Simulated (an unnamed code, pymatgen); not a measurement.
## Powder indexing, worked

Radiation: X-rays of λ = 1 Å. One phase. It contains Ba and Sc. Its calculated density is 3.73 g/cm³.

Simulated with pymatgen: kinematic powder X-ray diffraction, neutral independent atoms without anomalous dispersion, Lorentz-polarisation factor of an unpolarised beam without monochromator; isotropic B of 0.83 Å² (Ba) and 1.07 Å² (Sc). Listed are the 25 strongest lines between 2° and 70°.

```
2θ (°)      I
11.595   29.5
16.426   26.4
20.153  100.0
23.311   49.5
26.109   15.8
28.652   12.2
33.203   32.4
35.281    8.2
37.258    5.6
39.149   36.6
40.966   10.3
42.719    3.6
44.415    6.3
47.664    4.3
49.227    4.4
50.754    3.0
52.248   11.8
53.712   10.5
55.150    2.9
56.563    1.3
59.322    6.8
62.005    2.7
63.322    6.8
65.910    2.1
69.700    1.7
```

Find the lattice, the cell and the symmetry.

Take 1/d² = (2 sin θ/λ)² for each line. The values are whole multiples N of one number, 0.040816 Å⁻², so the metric is cubic with N = h² + k² + l².

| 2θ (°) | 1/d² (Å⁻²) | N | hkl | a = d√N (Å) |
| --- | --- | --- | --- | --- |
| 11.595 | 0.04081 | 1 | 100 | 4.9499 |
| 16.426 | 0.08163 | 2 | 110 | 4.9499 |
| 20.153 | 0.12245 | 3 | 111 | 4.9498 |
| 23.311 | 0.16326 | 4 | 200 | 4.9498 |
| 26.109 | 0.20408 | 5 | 210 | 4.9497 |
| 28.652 | 0.24490 | 6 | 211 | 4.9497 |
| 33.203 | 0.32653 | 8 | 220 | 4.9498 |
| 35.281 | 0.36734 | 9 | 221, 300 | 4.9498 |
| 37.258 | 0.40817 | 10 | 310 | 4.9497 |
| 39.149 | 0.44899 | 11 | 311 | 4.9497 |
| 40.966 | 0.48980 | 12 | 222 | 4.9497 |
| 42.719 | 0.53062 | 13 | 320 | 4.9497 |
| 44.415 | 0.57142 | 14 | 321 | 4.9498 |
| 47.664 | 0.65305 | 16 | 400 | 4.9498 |

(The table shows the first 14 lines; the rest index alike.) Cell: a = 4.9498 Å; volume 121.3 Å³.

In the true structure no condition holds for general hkl: the lattice is primitive. The space group sets no further condition on zones or rows. Absences alone leave P23, Pm-3, P432, P-43m and Pm-3m; intensities must choose among them.

The cell's mass is ρV/1.6605 = 272 u, which 1 × BaSc3 (272.19 u each) matches.

The structure behind the pattern is BaSc3 in Pm-3m (no. 221):

```
site  atom    x  y    z
  1a    Ba    0  0    0
  3c    Sc  1/2  0  1/2
```

The structure is made up (other elements in a known structure type) and was relaxed with DFT (PBE) in that symmetry; it need not be stable.

Wall times of the underlying runs (BaSc3), all on 4 threads of Arm Neoverse V2, shared host:

| program | run | level | atoms | k-mesh | cutoff | wall time |
| --- | --- | --- | --- | --- | --- | --- |
| pymatgen | X-ray powder pattern | – | – | – | – | 1.2 s |
| unnamed code | cell relaxation | PBE | 4 | 6×6×6 | 420 eV | 3.5 s |

[Logs are printed without paths, hosts, clocks, repeated set-up lines and the standing remarks that a program may print on its own settings, such as how far it seeks lower states.]

[A formula made up here can match a known compound.]
